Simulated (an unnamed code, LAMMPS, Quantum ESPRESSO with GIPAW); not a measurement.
# Melt-quench, DFT and GIPAW on a model phosphate glass

Which local units give which NMR lines? A small periodic model is made and every site computed. The system is a phosphate glass of 46 atoms, P8Li12O26. Measured values for like units in real glasses exist for 31P in Q1 and 31P in Q2; they stand at the end.

Report form: the programs' logs are mostly left out.

## Step 1: A classical quench

A glass has no crystal structure to start from, so one is made by melting and cooling.

4 P2O5 and 6 Li2O are placed at random in a cube, melted at 2200 K and cooled at 50 K/ps under a pair potential with partial charges, then annealed from 600 K and put through a short minimisation. The parameters are a working set for making starting structures, not a validated force field for this composition.

glass.data

```
glass

46 atoms
3 atom types

0 8.0000 xlo xhi
0 8.0000 ylo yhi
0 8.0000 zlo zhi

Masses

1 30.974 # P
2 6.940 # Li
3 15.999 # O

Atoms # charge

1 1 3.0000 6.6795 7.7095 0.7733
2 1 3.0000 2.6710 2.3936 4.7740
3 1 3.0000 4.3910 7.9088 4.9244
4 1 3.0000 3.4341 7.8552 6.5411
5 1 3.0000 3.1323 4.8445 6.9221
6 1 3.0000 3.2797 6.0977 3.0059
7 1 3.0000 2.1448 0.4563 3.0397
8 1 3.0000 4.7513 7.2851 1.5092
9 2 0.6000 2.0490 4.0182 3.7916
10 2 0.6000 5.8404 5.3908 0.4635
11 2 0.6000 0.3762 1.9059 0.2084
12 2 0.6000 4.5353 2.4737 5.4140
13 2 0.6000 1.0978 7.9631 0.8544
14 2 0.6000 0.2967 5.9850 4.5958
15 2 0.6000 5.6847 1.4611 6.3388
16 2 0.6000 0.9621 2.1368 2.4923
17 2 0.6000 7.7709 0.9870 3.7974
18 2 0.6000 5.3203 5.2338 4.6699
19 2 0.6000 0.8624 6.0152 1.9026
20 2 0.6000 1.0164 3.9679 7.5477
21 3 -1.2000 6.9833 2.0927 1.2584
22 3 -1.2000 3.8639 2.8946 1.6609
23 3 -1.2000 7.9206 4.3263 1.9718
24 3 -1.2000 2.4416 7.9190 4.8356
[... 19 lines left out ...]
44 3 -1.2000 1.9267 4.2828 1.4619
45 3 -1.2000 4.1560 6.0932 5.8612
46 3 -1.2000 5.1547 5.3056 2.2497
```

in.glass

```
units metal
atom_style charge
boundary p p p
read_data glass.data
pair_style hybrid/overlay coul/dsf 0.25 8.0 pedone 5.5
pair_coeff * * coul/dsf
pair_coeff 1 1 pedone 0 1 1 20 # P-P
pair_coeff 1 2 pedone 0 1 1 20 # P-Li
pair_coeff 1 3 pedone 0.831326 2.585833 1.80079 1 # P-O
pair_coeff 2 2 pedone 0 1 1 20 # Li-Li
pair_coeff 2 3 pedone 0.001114 3.429506 2.68136 1 # Li-O
pair_coeff 3 3 pedone 0.042395 1.379316 3.618701 22 # O-O
neigh_modify every 1 delay 0 check yes one 4000
minimize 1e-6 1e-6 300 3000
reset_timestep 0
timestep 0.001
velocity all create 2200 6524 mom yes rot yes
thermo_style custom step temp pe press vol density
thermo 5000
fix 1 all nvt temp 2200 2200 0.1
run 20000
unfix 1
timestep 0.002
thermo 1583
dump 1 all custom 3800 quench.dump id type xs ys zs
dump_modify 1 sort id
fix 2 all nvt temp 2200 300 0.1
run 19000
unfix 2
undump 1
thermo 2500
fix 3 all npt temp 600 300 0.1 iso 1.0 1.0 1.0
run 15000
unfix 3
fix 4 all box/relax iso 0.0
minimize 1e-10 1e-8 2000 20000
write_dump all custom final.dump id type xs ys zs modify sort id
```

The run is started by

```console
$ lmp -in in.glass -log none -nocite
```

## Step 2: Relaxation by DFT

NMR parameters follow bond lengths and angles closely, so the start is relaxed by DFT first. Cell and atoms are free.

This step: DFT, PBE, plane waves, PAW, scalar-relativistic, relaxation; PAW set soft_1 (unnamed code).

input.yaml

```yaml
crystal:
  lattice:
    - [8.4657231521, 0.0, 0.0]
    - [0.0, 8.4657231521, 0.0]
    - [0.0, 0.0, 8.4657231521]
  atoms:
    - { symbol: P, position: [0.755246, 0.226481, 0.164114] }
    - { symbol: P, position: [0.0833, 0.370261, 0.803048] }
    - { symbol: P, position: [0.758886, 0.720829, 0.413717] }
    - { symbol: P, position: [0.744617, 0.978773, 0.675489] }
    - { symbol: P, position: [0.08708, 0.747631, 0.248629] }
    - { symbol: P, position: [0.441052, 0.99652, 0.874898] }
    - { symbol: P, position: [0.440328, 0.229403, 0.360486] }
    - { symbol: P, position: [0.754457, 0.495377, 0.920922] }
[... 34 atom lines left out ...]
    - { symbol: O, position: [0.437691, 0.053924, 0.399537] }
    - { symbol: O, position: [0.460325, 0.907221, 0.030431] }
    - { symbol: O, position: [0.789815, 0.575136, 0.502833] }
    - { symbol: O, position: [0.612002, 0.482082, 0.816439] }
  symmetry: { detect: false }
kpoints:
  mp_grid: { grid: [2, 2, 2] }
scf:
  occupations: { method: fermi_dirac, width: 0.05 }
hamiltonian:
  xc: pbe
  pseudopotentials: { kind: paw, paw: { folder: soft_1 } }
output:
  forces: true
  stress: true
relax:
  f_tol: 0.04
  max_steps: 100
  escape_saddle: false
  cell: { stress_tol: 0.4, fix: [] }
```

The run is started by

```console
$ dft run input.yaml --threads 4 --pin off --max-ram 14336MiB --backend cpu --events-out ev --progress --plain --runs-dir out
```

The job ended after 6 min (4 threads of Arm Neoverse V1, shared host; peak memory 2.3 GiB; 23 min of CPU time).

Relaxation path (22 of 24):

```csv
step,energy less that of the first step (eV),largest force component (eV/Å),pressure (GPa),volume (Å³)
1,0.0000,5.4804,3.07,606.73
2,-2.3263,3.7079,1.73,589.11
3,-3.5706,1.1090,0.19,574.36
4,-3.8606,0.5784,0.15,568.78
5,-4.1002,0.4206,-0.13,566.10
6,-4.2572,0.3220,-0.04,562.72
8,-4.3884,0.2949,-0.11,561.37
9,-4.4682,0.1756,0.05,560.05
10,-4.5166,0.2286,-0.09,561.60
11,-4.5795,0.2198,-0.11,562.44
12,-4.6320,0.1780,-0.02,562.39
13,-4.6541,0.3397,-0.11,562.42
14,-4.6224,0.5081,0.08,562.42
15,-4.6872,0.1434,-0.04,561.76
16,-4.7152,0.0889,0.03,560.54
17,-4.7218,0.1258,-0.27,560.53
19,-4.7329,0.2341,0.26,559.46
20,-4.7430,0.1664,-0.07,558.79
21,-4.7468,0.1086,-0.05,558.45
22,-4.7494,0.0470,0.03,558.40
23,-4.7501,0.0264,-0.02,558.71
24*,-4.7176,0.0265,-0.16,558.71
```

Relaxation steps marked * repeat the geometry before them on a plane-wave basis chosen anew for their cell, so energy and pressure can jump there. Other such steps can lie between the rows shown. Relaxation steps 14, 18 were tried and not accepted.

```csv
cell as run,before,after,change
a (Å),8.466,8.377,-1.0 %
b (Å),8.466,7.833,-7.5 %
c (Å),8.466,8.533,+0.8 %
α (°),90.00,86.76,-3.6 %
β (°),90.00,91.92,+2.1 %
γ (°),90.00,90.16,+0.2 %
volume (Å³/atom),13.19,12.15,-7.9 %
```

The atoms that moved most (Å, as changes of fractional coordinates times the final cell):

```csv
atom,dx,dy,dz,length
Li16,-0.891,-0.802,-0.615,1.347
Li12,0.898,0.273,-0.591,1.109
Li9,-0.132,-0.446,0.825,0.947
Li15,-0.825,0.382,-0.131,0.918
O30,0.034,0.186,-0.818,0.839
Li10,-0.118,0.260,0.742,0.795
O22,0.457,0.024,-0.629,0.778
Li17,0.625,-0.379,-0.007,0.731
```

## Step 3: Field gradients

Nuclei with spin above ½ feel the field gradient, which sets the width and offset of their lines. It is a ground-state property, so one SCF run gives it.

This step: DFT, PBE, plane waves, PAW, scalar-relativistic, field gradients; PAW set soft_1, on the relaxed atoms.

input.yaml

```yaml
crystal:
  lattice:
    - [8.37597074, -0.00924994, -0.14162468]
    - [-0.00924994, 7.82915877, 0.23055544]
    - [-0.14162468, 0.23055544, 8.52914764]
  atoms:
    - { symbol: P, position: [0.78513875, 0.20213267, 0.1945823] }
    - { symbol: P, position: [0.0893629, 0.37764166, 0.84347256] }
[... 38 atom lines left out ...]
    - { symbol: O, position: [0.43495088, 0.35608678, 0.46092758] }
    - { symbol: O, position: [0.08249221, 0.53638928, 0.21993789] }
    - { symbol: O, position: [0.39555273, 0.04601653, 0.38896946] }
    - { symbol: O, position: [0.42554153, 0.9223325, -0.01132392] }
    - { symbol: O, position: [0.79472299, 0.55280433, 0.50616902] }
    - { symbol: O, position: [0.62241461, 0.46899446, 0.84060128] }
  symmetry: { detect: false }
kpoints:
  mp_grid: { grid: [2, 2, 2] }
scf:
  occupations: { method: fixed }
hamiltonian:
  xc: pbe
  pseudopotentials: { kind: paw, frozen_core: stored, paw: { folder: soft_1 } }
output:
  forces: true
  stress: true
  efg: { quadrupole_moments_barn: { Li: -0.0401, O: -0.02558 } }
  write_density: true
  write_potential: true
  elf: true
  volumetric_format: npy
```

Run time: 28 s. Hardware: 4 threads; peak memory 2.1 GiB; 1.9 min of CPU time.

The largest coupling is 10.2 MHz, on O36 (bridging P-O-P).

ELF in the bc plane at fractional x = 0.092, with atoms of P and Li and O within 0.2 Å of it. It is the smooth field of the valence electrons, not physical close to the nuclei.

Ten even steps from '_' (0.01 × 1e-1) to '@' (9.52 × 1e-1), each cell a mean:
```
__::##%%**--####==::....________..==++==::__
__::**%%%%**%%##==----::..__________________
____::++######==__..==--..__________________
..==::..::--==..____----..__________________
==@@##__..--++++--..--::..__________________
::%%**..==####%%%%++::..____________________
__..__..##%%**++##**::______________________
______--%%%%**++%%##--______________________
______--**%%%%%%%%##==______________________
______..--**######++::______________________
__________::--====::__________......________
____________________________..::----::..____
____________________________..--====--::____
____________________....__..::======--::..__
______..::::..____::==++--::--==++++--..____
____..::--::..____++##%%##**==::--==--..____
____..::::..____..**%%%%##%%++____..--..____
______..____--==..++%%**==####..__==++==--..
..__________**%%::--%%##**##**--++%%%%##**==
::__________::==..::##%%%%**==--**%%**##%%##
::____--====..______--**++--..::**##++##%%##
..__--**%%%%##==..____....____..**%%%%%%%%**
__..++%%%%##%%**--..__________..++##%%%%**--
```
Columns run along b (7.8 Å), rows up along c (8.5 Å). Atoms in or near the plane, at fractional coordinates: P at (0.38, 0.84), P at (0.72, 0.26), Li at (0.07, 0.78), O at (0.23, 0.97), O at (0.31, 0.68), O at (0.84, 0.11), O at (0.54, 0.22).

Valence density in the bc plane at fractional x = 0.092, with atoms of P and Li and O within 0.2 Å of it. It is the smooth field of the valence electrons, not physical close to the nuclei.

Values in e/Å³, 12 rows by 16 columns, each cell a mean:
```
0.0 0.2 1.5 5.6 4.2 1.2 0.4 0.3 0.1 0.1 0.0 0.0 0.1 0.1 0.1 0.0
0.2 0.4 0.3 0.8 1.1 0.7 0.3 0.6 0.3 0.1 0.0 0.0 0.0 0.0 0.0 0.0
2.1 5.0 0.5 0.3 1.0 1.3 0.7 0.4 0.2 0.1 0.0 0.0 0.0 0.0 0.0 0.1
0.2 0.4 0.2 0.8 4.6 5.3 1.3 0.2 0.1 0.0 0.0 0.0 0.0 0.0 0.0 0.0
0.0 0.0 0.1 0.4 1.9 2.5 0.7 0.1 0.0 0.0 0.0 0.0 0.0 0.0 0.0 0.0
0.0 0.0 0.0 0.0 0.1 0.1 0.1 0.0 0.0 0.0 0.0 0.0 0.0 0.0 0.0 0.0
0.0 0.0 0.0 0.0 0.0 0.0 0.0 0.0 0.0 0.0 0.1 0.2 0.2 0.1 0.0 0.0
0.0 0.0 0.0 0.0 0.0 0.0 0.0 0.1 0.2 0.2 0.3 0.5 0.6 0.3 0.1 0.0
0.0 0.0 0.0 0.1 0.1 0.1 0.2 0.9 2.9 2.2 0.9 0.3 0.5 0.4 0.1 0.0
0.0 0.0 0.0 0.1 1.4 3.3 0.5 1.4 5.4 3.9 1.2 0.5 1.1 1.4 0.6 0.1
0.1 0.0 0.1 0.2 0.3 0.7 0.1 0.2 0.6 0.5 0.2 0.4 2.1 5.5 3.0 0.5
0.1 0.1 0.8 2.6 1.8 0.4 0.1 0.0 0.0 0.0 0.0 0.1 0.6 1.7 1.1 0.2
```
Columns run along b (7.8 Å), rows up along c (8.5 Å). Atoms in or near the plane, at fractional coordinates: P at (0.38, 0.84), P at (0.72, 0.26), Li at (0.07, 0.78), O at (0.23, 0.97), O at (0.31, 0.68), O at (0.84, 0.11), O at (0.54, 0.22).

## Step 4: Ground state in pw.x

The magnetic response is built on the occupied wave functions of its own program, converged tightly since errors pass straight into the currents. One k-point at (¼, ¼, ¼) stands for the zone, which converges faster than Γ at the same cost.

A patched development version of Quantum ESPRESSO. The PAW files were made with ld1.x from the pslibrary 1.0.0 recipes, with GIPAW reconstruction switched on.

scf.in

```
&control
  calculation = 'scf'
  prefix = 'x'
  outdir = './tmp/'
  pseudo_dir = './'
/
&system
  ibrav = 0
  nat = 46
  ntyp = 3
  ecutwfc = 50
  ecutrho = 330
  nbnd = 116
  nosym = .true.
/
&electrons
  conv_thr = 1.0d-09
  mixing_beta = 0.7
  electron_maxstep = 100
/
ATOMIC_SPECIES
  P 30.974 P.pbe-n-kjpaw_psl.1.0.0-gipaw.UPF
  Li 6.940 Li.pbe-sl-kjpaw_psl.1.0.0-gipaw.UPF
  O 15.999 O.pbe-n-kjpaw_psl.1.0.0-gipaw.UPF
CELL_PARAMETERS angstrom
  8.37597074 -0.00924994 -0.14162468
  -0.00924994 7.82915877 0.23055544
  -0.14162468 0.23055544 8.52914764
ATOMIC_POSITIONS crystal
  P 0.78513875 0.20213267 0.19458230
  P 0.08936290 0.37764166 0.84347256
  P 0.76747116 0.71878141 0.41154327
  P 0.75032421 0.99159443 0.67036991
  P 0.09214993 0.72056991 0.25534554
  P 0.42295012 1.00071785 0.81887673
  P 0.44857388 0.22738750 0.33451424
  P 0.76408876 0.51413357 0.94412647
[... 34 atom lines left out ...]
  O 0.39555273 0.04601653 0.38896946
  O 0.42554153 0.92233250 -0.01132392
  O 0.79472299 0.55280433 0.50616902
  O 0.62241461 0.46899446 0.84060128
K_POINTS crystal
  1
  0.25 0.25 0.25 1
```

The run is started by

```console
$ mpirun -np 4 pw.x -in scf.in > scf.out
```

## Step 5: GIPAW: job nmr

A weak, long-wave magnetic field induces currents, and the field that they make at each nucleus is its shielding.

nmr.in

```
&inputgipaw
  job = 'nmr'
  prefix = 'x'
  tmp_dir = './tmp/'
  restart_mode = 'from_scratch'
  verbosity = 'low'
  q_gipaw = 0.01
  spline_ps = .true.
  conv_threshold = 1.0d-12
  use_nmr_macroscopic_shape = .false.
  pawproj(1) = .true.
  pawproj(2) = .true.
  pawproj(3) = .true.
/
```

The run is started by

```console
$ mpirun -np 4 gipaw.x -in nmr.in > nmr.out
```

This build of gipaw.x prints that it isn't audited and that its numbers are no references by themselves.

The f-sum rule, a check on cutoff and mesh, is missed by at most 0.11 electrons on its diagonal, or 0.002 an atom. Its off-diagonal terms don't vanish on a single k-point.

[end of part 1 of 2]

[Logs are printed without paths, hosts, clocks, repeated set-up lines and the standing remarks that a program may print on its own settings, such as how far it seeks lower states.]

[Hosts, paths, dates, database ids (printed as entryN), source tags and the programs' standing remarks are cut or masked in the printed files.]

[Where a shifted k mesh is named, it is that of the shielding runs; field gradients and relaxations by the unnamed code can have run on the unshifted mesh.]

[This study's Quantum ESPRESSO runs used a patched development version (8.0dev).]
